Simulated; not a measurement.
# 4-layer 1T-MgBr2 (AA) in a perpendicular field

Wanted: the out-of-plane response of the 4-layer 1T-MgBr2 (AA). A positive field points along +c.

Main program and level: unnamed code; plane-wave DFT, PBE-D3(BJ), built-in PAW (set soft_1); PAW set soft_1.

## Step 1: Set-up

The cell holds 12 atoms: 8 Br and 4 Mg. Its edges and angles: a = 3.880 Å, b = 3.880 Å, c = 70.005 Å, α = 90.0°, β = 90.0°, γ = 120.0°. Regions: layer 1: 1T-MgBr2, 3 atoms (2 Br and 1 Mg); layer 2: 1T-MgBr2, 3 atoms (2 Br and 1 Mg); layer 3: 1T-MgBr2, 3 atoms (2 Br and 1 Mg); layer 4: 1T-MgBr2, 3 atoms (2 Br and 1 Mg). Vacuum lies along c.

## Step 2: Relaxing the slab

The starting cell is a guess, so the in-plane lattice and the atoms are relaxed first, with the slab cut off from its images along the normal.

input.yaml reads:

```yaml
crystal:
  lattice:
    - [3.88, 0.0, 0.0]
    - [-1.94, 3.3601785667, 0.0]
    - [0.0, 0.0, 70.0048494535]
  atoms:
    - { symbol: Br, position: [0.6666666667, 0.3333333333, 0.3606892979] }
    - { symbol: Mg, position: [0.0, 0.0, 0.3783753038] }
    - { symbol: Br, position: [0.3333333333, 0.6666666667, 0.3960613098] }
    - { symbol: Br, position: [0.6666666667, 0.3333333333, 0.4417724287] }
    - { symbol: Mg, position: [0.0, 0.0, 0.4594584346] }
    - { symbol: Br, position: [0.3333333333, 0.6666666667, 0.4771444405] }
    - { symbol: Br, position: [0.6666666667, 0.3333333333, 0.5228555595] }
    - { symbol: Mg, position: [0.0, 0.0, 0.5405415654] }
    - { symbol: Br, position: [0.3333333333, 0.6666666667, 0.5582275713] }
    - { symbol: Br, position: [0.6666666667, 0.3333333333, 0.6039386902] }
    - { symbol: Mg, position: [0.0, 0.0, 0.6216246962] }
    - { symbol: Br, position: [0.3333333333, 0.6666666667, 0.6393107021] }
  periodic: [true, true, false]
kpoints:
  mp_grid: { grid: [12, 12, 1] }
hamiltonian:
  xc: pbe
  dispersion: d3bj
  pseudopotentials: { kind: paw, paw: { folder: soft_1 } }
scf:
  occupations: { method: fermi_dirac, width: 0.05 }
  convergence: { dr2_threshold: 1.0e-09 }
relax:
  f_tol: 0.004
  max_steps: 90
  cell: {}
output:
  write_potential: true
  write_density: true
  volumetric_format: npy
```

Run with:

```bash
> dft run input.yaml --threads 4 --pin off --max-ram 12288MiB --backend cpu --events-out ev --progress --plain --runs-dir out
```

Numbers of over 12 decimals in the logs are rounded to 6 here.

Output:

```text
Warning: relax.cell: scf.convergence.dr2_threshold = 1e-9 eV is looser than the 1.37846086216e-10 eV advised for a relaxation that steers and ends on the stress (1e-10 eV for each atom of the cell: 12, times the square of relax.cell.stress_2d_tol = 0.05 N/m over 29.5 Å (the atoms' height at the walk's start and 5 Å past either face), 1.695e-2 GPa, over a crystal's default 0.05). What an SCF threshold leaves in a stress goes as its square root, and in the free energy as the threshold itself, and one threshold admits the most on a small cell: [figures from the program's tests cut] Set scf.convergence.dr2_threshold to 1.37846086216e-10 eV or tighter. [rest of the remark cut]
Engine: dft, aarch64-unknown-linux-gnu
Pseudopotentials: kind: paw
Pseudopotential: Br, paw, valence charge 7, recommended cutoff 420 eV (normal), soft_1/Br.paw
Pseudopotential: Mg, paw, valence charge 10, recommended cutoff 420 eV (normal), soft_1/Mg.paw
Functional definition: PBE
  parameter kappa = 0.804
  parameter beta = 0.066725
  exchange = pbe_x(kappa = kappa, mu = beta*pi^2/3)
  correlation = pbe_c(beta = beta)
Crystal: 12 atoms, lattice volume = 912.688 Å³
Basis set: ecut = 420 eV, 18065 PW (Γ), exchange–correlation on 54×54×960 points (8 copies of the dense FFT grid, shifted against one another)
Bands: 60, of which v1, the nominal top of the filled ones, is band 48 counted from 1 (47 counted from 0)
Symmetry: 12 space group operations
Space group: P-3m1 (ITA 164), of the structure as read, at distance tolerance 9.7e-5 Å
k-points: 19 of 144
Non-local potential: Br, projectors of the file, l = 0: 2, l = 1: 2, l = 2: 2
Non-local potential: Mg, projectors of the file, l = 0: 3, l = 1: 2, l = 2: 1
PAW form: soft (Blöchl's): semilocal exchange-correlation on the pseudo side does not see the compensation charge
PAW one-centre angular grid: Br, 110 points (default); XC on 64 Gauss nodes
PAW one-centre angular grid: Mg, 110 points (default); XC on 64 Gauss nodes
Initial density: superposition of atomic densities (neutral atoms: chi_scale 0, normalization atom)
Initial wavefunctions: pseudopotential atomic-orbital guess
Functional: x = pbe(κ = 0.804, μ = 0.219515), c = pbe(β = 0.066725)
iter 1 solved again at ethr=3.08e-3 eV; its pass at ethr=3.10e-3 eV (dr2=2.96e0 eV) is discarded
SCF iter   1: F=—  HF=-29980.749959 eV  |F-HF|=—  |Δ(HF+E_count)|=         —  Δρ=1.44e-2  dr2=2.95e0  ethr=3.08e-3  ⟨swp⟩=1.4  Hψ=9954  notcnv=0
preconditioner: auto → Resta (q_TF=auto, 1.874 Å⁻¹)  ε∞=1.7  [insulator: Δε(μ)=4.780 eV  Ē_g=12.174 eV  σ=0.050 eV  W_gap=1.00  n_scr=58 (ndim 8)  ℏωp=9.8 eV  f_vac=0.668  D(μ)=0.00/eV (n_scr^D=0)  ε∞_Penn≈1.7  vacuum switching on, ρ_ref=1.1e-2 e/Å³]
SCF iter   2: F=—  HF=-29979.920898 eV  |F-HF|=—  |Δ(HF+E_count)|=   8.29e-1  Δρ=6.12e-3  dr2=3.62e-1  ethr=3.07e-3  ⟨swp⟩=4.0  Hψ=2375  notcnv=0  defer=5
SCF iter   3: F=—  HF=-29979.903079 eV  |F-HF|=—  |Δ(HF+E_count)|=   1.78e-2  Δρ=1.77e-3  dr2=2.16e-2  ethr=3.77e-4  ⟨swp⟩=4.5  Hψ=2329  notcnv=0  defer=16
SCF iter   4: F=—  HF=-29979.911877 eV  |F-HF|=—  |Δ(HF+E_count)|=   8.80e-3  Δρ=1.44e-4  dr2=1.47e-4  ethr=2.25e-5  ⟨swp⟩=2.6  Hψ=2269  notcnv=0  defer=16
SCF iter   5: F=—  HF=-29979.912056 eV  |F-HF|=—  |Δ(HF+E_count)|=   1.79e-4  Δρ=4.01e-5  dr2=2.36e-5  ethr=1.53e-7  ⟨swp⟩=3.5  Hψ=2649  notcnv=0  defer=16
SCF iter   6: F=—  HF=-29979.911986 eV  |F-HF|=—  |Δ(HF+E_count)|=   7.00e-5  Δρ=1.67e-5  dr2=1.16e-5  ethr=2.46e-8  ⟨swp⟩=2.8  Hψ=2078  notcnv=0  defer=16
SCF iter   7: F=—  HF=-29979.911986 eV  |F-HF|=—  |Δ(HF+E_count)|=   3.08e-8  Δρ=4.54e-6  dr2=2.38e-7  ethr=1.21e-8  ⟨swp⟩=2.6  Hψ=1569  notcnv=0  defer=16
SCF iter   8: F=—  HF=-29979.912090 eV  |F-HF|=—  |Δ(HF+E_count)|=   1.05e-4  Δρ=1.60e-6  dr2=3.43e-8  ethr=2.48e-10  ⟨swp⟩=2.9  Hψ=2440  notcnv=0  defer=16
SCF iter   9: F=—  HF=-29979.912090 eV  |F-HF|=—  |Δ(HF+E_count)|=   9.34e-9  Δρ=5.89e-7  dr2=1.83e-9  ethr=3.58e-11  ⟨swp⟩=3.1  Hψ=2146  notcnv=0  defer=16
SCF iter  10: F=-29979.912090 eV  HF=-29979.912090 eV  |F-HF|=3.60e-10  |Δ(HF+E_count)|=   1.10e-9  Δρ=1.38e-7  dr2=6.21e-10  ethr=1.04e-12  ⟨swp⟩=10.5  Hψ=8067  notcnv=0
SCF 1 converged in 10 iterations: F = -29979.912090 eV  dr2 = 6.21e-10
  greatest PAW one-centre occupation: 1.000 electrons in one spin orbital (limit 2), on the Mg atom at site 7 (counted from 0), in its partial waves of l = 0
relax step   1: F+E_penalty+E_count = -29979.91209033 eV  Δ(F+E_penalty+E_count) = +0.000e0 eV  max|allowed force component| = 1.806e0 eV/Å  Δτ_max = 0.0000 Å  P = +12.827 N/m  Ω = 912.688 Å³  fix = [c, alpha, beta]  reactions: c +0.000 N/m  (10 SCF iters, accepted)
Crystal: 12 atoms, lattice volume = 916.726 Å³
Basis set: ecut = 420 eV, 18089 PW (Γ), exchange–correlation on 54×54×960 points (8 copies of the dense FFT grid, shifted against one another)
Initial density: handed on by an earlier stage of this run
Initial wavefunctions: those handed on with the density
iter 1 solved again at ethr=2.36e-4 eV; its pass at ethr=3.10e-3 eV (dr2=2.26e-1 eV) is discarded
SCF iter   1: F=—  HF=-29981.441032 eV  |F-HF|=—  |Δ(HF+E_count)|=         —  Δρ=3.41e-3  dr2=2.04e-1  ethr=2.36e-4  ⟨swp⟩=3.6  Hψ=7219  notcnv=0
preconditioner: auto → Resta (q_TF=auto, 1.873 Å⁻¹)  ε∞=1.7  [insulator: Δε(μ)=4.102 eV  Ē_g=11.487 eV  σ=0.050 eV  W_gap=1.00  n_scr=58 (ndim 8)  ℏωp=9.8 eV  f_vac=0.665  D(μ)=0.00/eV (n_scr^D=0)  ε∞_Penn≈1.7  vacuum switching on, ρ_ref=9.6e-3 e/Å³]
SCF iter   2: F=—  HF=-29981.388592 eV  |F-HF|=—  |Δ(HF+E_count)|=   5.24e-2  Δρ=1.52e-3  dr2=1.76e-2  ethr=2.13e-4  ⟨swp⟩=3.8  Hψ=2100  notcnv=0  defer=10
SCF iter   3: F=—  HF=-29981.387209 eV  |F-HF|=—  |Δ(HF+E_count)|=   1.38e-3  Δρ=5.72e-4  dr2=2.56e-3  ethr=1.83e-5  ⟨swp⟩=2.5  Hψ=1807  notcnv=0  defer=10
SCF iter   4: F=—  HF=-29981.387535 eV  |F-HF|=—  |Δ(HF+E_count)|=   3.26e-4  Δρ=9.23e-5  dr2=2.27e-4  ethr=2.67e-6  ⟨swp⟩=2.7  Hψ=1909  notcnv=0  defer=10
SCF iter   5: F=—  HF=-29981.387530 eV  |F-HF|=—  |Δ(HF+E_count)|=   4.54e-6  Δρ=3.91e-5  dr2=3.34e-5  ethr=2.37e-7  ⟨swp⟩=2.5  Hψ=1748  notcnv=0  defer=10
SCF iter   6: F=—  HF=-29981.387498 eV  |F-HF|=—  |Δ(HF+E_count)|=   3.24e-5  Δρ=1.27e-5  dr2=2.39e-6  ethr=3.48e-8  ⟨swp⟩=2.5  Hψ=1724  notcnv=0  defer=10
SCF iter   7: F=—  HF=-29981.387604 eV  |F-HF|=—  |Δ(HF+E_count)|=   1.06e-4  Δρ=3.32e-6  dr2=2.30e-7  ethr=2.49e-9  ⟨swp⟩=3.5  Hψ=2232  notcnv=0  defer=11
SCF iter   8: F=—  HF=-29981.387604 eV  |F-HF|=—  |Δ(HF+E_count)|=   3.67e-8  Δρ=8.47e-7  dr2=9.34e-9  ethr=2.40e-10  ⟨swp⟩=2.7  Hψ=1863  notcnv=0  defer=11
[...]
relax step   9: F+E_penalty+E_count = -29981.64273844 eV  Δ(F+E_penalty+E_count) = -1.203e-4 eV  max|allowed force component| = 8.757e-3 eV/Å  Δτ_max = 0.0255 Å  P = -0.007 N/m  Ω = 884.688 Å³  energy of the carried Pulay correction = +4.976e-4 eV  fix = [c, alpha, beta]  reactions: c -0.000 N/m  (7 SCF iters, accepted)
relax step  10: F+E_penalty+E_count = -29981.64276622 eV  Δ(F+E_penalty+E_count) = -2.778e-5 eV  max|allowed force component| = 8.375e-4 eV/Å  Δτ_max = 0.0055 Å  P = -0.003 N/m  Ω = 885.011 Å³  energy of the carried Pulay correction = +4.918e-4 eV  fix = [c, alpha, beta]  reactions: c -0.000 N/m  (7 SCF iters, accepted)
Initial wavefunctions: pseudopotential atomic-orbital guess (no wavefunctions were taken with the density)
iter 1 solved again at ethr=4.08e-7 eV; its pass at ethr=3.10e-3 eV (dr2=3.91e-4 eV) is discarded
SCF iter   1: F=—  HF=-29981.642291 eV  |F-HF|=—  |Δ(HF+E_count)|=         —  Δρ=9.77e-6  dr2=1.10e-7  ethr=4.08e-7  ⟨swp⟩=5.7  Hψ=13049  notcnv=0
eigensolver tolerance schedule: the retry pair's looser diagonalisation over-reported the residual by 3563.29 of it (diagonalisation noise at 0.88 of the residual, at the tolerance the schedule requests for it); recorded, not acted on — ethr = c·dr2/N_el stays at c = 1.0e-1
preconditioner: auto → Resta (q_TF=auto, 1.884 Å⁻¹)  ε∞=1.8  [insulator: Δε(μ)=4.549 eV  Ē_g=11.380 eV  σ=0.050 eV  W_gap=1.00  n_scr=40 (ndim 8)  ℏωp=10.0 eV  f_vac=0.637  D(μ)=0.00/eV (n_scr^D=0)  ε∞_Penn≈1.8  vacuum switching on, ρ_ref=9.4e-3 e/Å³]
SCF iter   2: F=—  HF=-29981.642312 eV  |F-HF|=—  |Δ(HF+E_count)|=   2.05e-5  Δρ=4.63e-6  dr2=3.75e-8  ethr=1.14e-10  ⟨swp⟩=4.4  Hψ=3521  notcnv=0
SCF iter   3: F=—  HF=-29981.642312 eV  |F-HF|=—  |Δ(HF+E_count)|=   1.22e-7  Δρ=2.10e-6  dr2=4.94e-9  ethr=3.91e-11  ⟨swp⟩=2.5  Hψ=1872  notcnv=0
iter 4 met the thresholds in force, and the SCF goes on: an eigenvalue changes by 2.23 meV, over its tolerance of 1.02 meV (output.eigenvalues, Limitations)
SCF iter   4: F=-29981.642312 eV  HF=-29981.642312 eV  |F-HF|=4.33e-10  |Δ(HF+E_count)|=   3.27e-8  Δρ=3.23e-7  dr2=2.99e-10  ethr=1.04e-12  ⟨swp⟩=17.9  Hψ=10131  notcnv=0
iter 5 met the thresholds in force, and the SCF goes on: an eigenvalue changes by 1.39 meV, over its tolerance of 1.02 meV (output.eigenvalues, Limitations)
SCF iter   5: F=-29981.642312 eV  HF=-29981.642312 eV  |F-HF|=5.78e-10  |Δ(HF+E_count)|=  9.97e-10  Δρ=7.75e-8  dr2=5.19e-11  ethr=1.00e-12  ⟨swp⟩=6.5  Hψ=6737  notcnv=0
Mixer restart at iter 5: flushing history
SCF iter   6: F=-29981.642312 eV  HF=-29981.642312 eV  |F-HF|=1.20e-10  |Δ(HF+E_count)|=  7.17e-10  Δρ=6.91e-8  dr2=1.78e-10  ethr=1.00e-12  ⟨swp⟩=7.3  Hψ=6784  notcnv=0
SCF 11 converged in 6 iterations: F = -29981.642312 eV  dr2 = 1.78e-10
relax step  11: F+E_penalty+E_count = -29981.64231183 eV  Δ(F+E_penalty+E_count) = +4.544e-4 eV  max|allowed force component| = 7.957e-4 eV/Å  Δτ_max = 0.0000 Å  P = -0.003 N/m  Ω = 885.011 Å³  fix = [c, alpha, beta]  reactions: c -0.000 N/m  stress off target by 2.70e-3 N/m on what of the cell is left free  SCF on the basis re-selected at this cell (its energy is not comparable with the rows above)  (6 SCF iters)
basis re-selected at this cell: Δ(F+E_penalty+E_count) = +4.544e-4 eV, ΔP = -0.000 N/m vs the last step (what re-selecting the basis moved, of the pressure what is left beyond the Pulay correction that the steps carried, after the strain that the cell walked since its last selection, with what the two solves' SCF thresholds leave and, on support functions, any second-order correction that the steps lacked; it is no m [...]
WARN: The output density's exchange-correlation potential varies sharply where the density is thin. Do not read a vacuum level from v_tot or v_xc, or from such a field of the output density. On a cell that repeats whose density bears no net charge and no dipole along the vacuum's axis use v_es (v_loc + v_h of the components); under efield.dipole_correction with no amplitude use v_es + v_field, which holds any externa [...]
SCF converged after 6 iterations
an eigenvalue changed by more than its tolerance at an iteration that met the thresholds in force, so the SCF went on 2 times, its first undamped step at iteration 5: the last check found none over its tolerance
Free energy (F): -29981.642312 eV
Harris-Foulkes:  -29981.642312 eV  (|F-HF|=1.20e-10)
Internal energy: -29981.642312 eV  (E = F + TS)
E sigma→0 (E₀):  -29981.642312 eV
Fermi energy:    -4.933325 eV
--- Per-component energies (eV) ---
  E_band       = -2558.869114
  E_kinetic    = 1341.456697
  E_local      = -620520.682900  (includes V_loc(G=0)·N_el)
  E_nonlocal   = 1192.231010
  E_hartree    = 308331.449989
  E_xc         = -1686.142526
  E_vxc        = -1014.021158  (∫ρ·V_xc dr)
  E_paw        = -19715.965398  (= ΣΔE_a)
  E_vpaw       = -220.749767  (= ΣTr[D̂ρ^β])
  E_aug_tail   = -0.000666  (compensation charges beyond the density's cutoff)
  E_ewald      = 301078.941346
  E_disp       = -2.929865  (pairwise vdW)
  E_smearing   = -0.000000  (= −TS)
  E_closure    = -0.000000  (closes the sum)
  Σ components = -29981.642312   (vs F -29981.642312, Δ=0.00e0)
--- Forces (eV/Å), atoms counted from 1 ---
  atom   1  Br    -0.00000000     0.00000000     0.00079570
  atom   2  Mg     0.00000000     0.00000000    -0.00003503
  atom   3  Br     0.00000000    -0.00000000    -0.00065231
  atom   4  Br    -0.00000000     0.00000000    -0.00041385
  atom   5  Mg     0.00000000     0.00000000     0.00003032
  atom   6  Br     0.00000000    -0.00000000     0.00016333
  atom   7  Br     0.00000000     0.00000000    -0.00016333
  atom   8  Mg     0.00000000    -0.00000000    -0.00003032
  atom   9  Br     0.00000000    -0.00000000     0.00041385
  atom  10  Br     0.00000000     0.00000000     0.00065231
  atom  11  Mg    -0.00000000    -0.00000000     0.00003503
  atom  12  Br    -0.00000000    -0.00000000    -0.00079570
  max |Σ_I F_I| component: 1.85e-17 eV/Å
--- 2D stress c σ (N/m, compression-positive) ---
       -0.002701       0.000000      -0.000000
        0.000000      -0.002701      -0.000000
       -0.000000      -0.000000      -0.000000
  P = ½ c Tr σ = -0.0027 N/m
--- Band table (eV; the first three rows and the last of 19) ---
  k-point 0: bands = [... 44 lower, -7.3336, -7.3226, -7.3226, -7.3131, -2.7392, -2.5044, -2.1509, -1.7896 (-1.7896°), ... 8 higher]
  k-point 1: bands = [... 44 lower, -7.3844, -7.3529, -7.3384, -7.2883, -2.4251, -2.2222, -1.9055, -1.5725 (-1.5725°), ... 8 higher]
  k-point 2: bands = [... 44 lower, -7.4601, -7.4198, -7.3978, -7.3401, -1.7469, -1.6252, -1.4227 (-1.4227°), -1.2032 (-1.2032°), ... 8 higher]
  k-point 18: bands = [... 44 lower, -7.9175, -7.9175, -7.7826, -7.7826, -1.2995, -1.1048, -0.8525, -0.6339, ... 8 higher]
  ° read free of the cell's end (the report's vacuum.weakly_bound_levels)
--- Relaxed structure (10 steps of the walk, 10 accepted, 1 SCFs on fresh bases) ---
  F+E_penalty+E_count = -29981.64231183 eV   max|allowed force component| = 7.957e-4 eV/Å   (the final SCF, on the basis selected at the relaxed cell)
  cell:  # Å, volume = 885.0111 Å³
    - [3.820718, 0, 0]
    - [-1.910359, 3.308839, 0]
    - [0, 0, 70.0048494535]
  atoms:
    - { symbol: Br, position: [0.666667, 0.333333, 0.343629] }
    - { symbol: Mg, position: [-8.72992940511375e-18, 0, 0.365301] }
    - { symbol: Br, position: [0.333333, 0.666667, 0.386907] }
    - { symbol: Br, position: [0.666667, 0.333333, 0.433556] }
    - { symbol: Mg, position: [-2.8806234272584337e-18, 0, 0.455144] }
    - { symbol: Br, position: [0.333333, 0.666667, 0.476730] }
    - { symbol: Br, position: [0.666667, 0.333333, 0.523270] }
    - { symbol: Mg, position: [2.880623427258438e-18, 0, 0.544856] }
    - { symbol: Br, position: [0.333333, 0.666667, 0.566444] }
    - { symbol: Br, position: [0.666667, 0.333333, 0.613093] }
    - { symbol: Mg, position: [8.729929405113686e-18, 0, 0.634699] }
    - { symbol: Br, position: [0.333333, 0.666667, 0.656371] }
```

Elapsed: 3.9 min, on 4 threads of Arm Neoverse V1, shared host; peak memory 2 GiB; 15 min of CPU time.

Relaxation path:

```tsv
step	energy less that of the first step (eV)	largest force component (eV/Å)	volume (Å³)
1	0.0000	1.8059	912.69
2	-1.4755	0.3623	916.73
3	-1.5775	0.1617	913.74
4	-1.6461	0.0727	903.61
5	-1.6924	0.0753	894.23
6	-1.7117	0.0734	887.14
7	-1.7296	0.0115	883.61
8	-1.7305	0.0112	885.47
9	-1.7306	0.0088	884.69
10	-1.7307	0.0008	885.01
11*	-1.7302	0.0008	885.01
```

Relaxation steps marked * repeat the geometry before them on a plane-wave basis chosen anew for their cell, so energy and pressure can jump there.

Forces are held to the 12 operations that the run works with; a distortion that breaks them can't arise in this run.

```tsv
cell as run	before	after	change
a (Å)	3.880	3.821	-1.5 %
b (Å)	3.880	3.821	-1.5 %
```

The atoms that moved most (Å, along periodic axes as changes of fractional coordinates times the final cell, across vacuum about the mean position):

```tsv
atom	dx	dy	dz	length
Br1	0.000	0.000	-1.194	1.194
Br12	0.000	0.000	1.194	1.194
Mg11	0.000	0.000	0.915	0.915
Mg2	0.000	0.000	-0.915	0.915
Br10	0.000	0.000	0.641	0.641
Br3	0.000	0.000	-0.641	0.641
Br9	0.000	0.000	0.575	0.575
Br4	0.000	0.000	-0.575	0.575
```

Numbers from this step:

```
gap on the k-mesh : 4.549 eV
```

The lattice constant a goes from 3.880 to 3.821 Å.

(Continued in part 2 of 2.)

[Logs are printed without paths, hosts, clocks, repeated set-up lines and the standing remarks that a program may print on its own settings, such as how far it seeks lower states.]

[Hosts, paths, dates, database ids (printed as entryN), source tags and the programs' standing remarks are cut or masked in the printed files.]

[Maps of the electrostatic potential energy from the program leave out the sawtooth potential of an applied field or a dipole correction, so their vacuum need not be flat; planar profiles and work functions include it.]
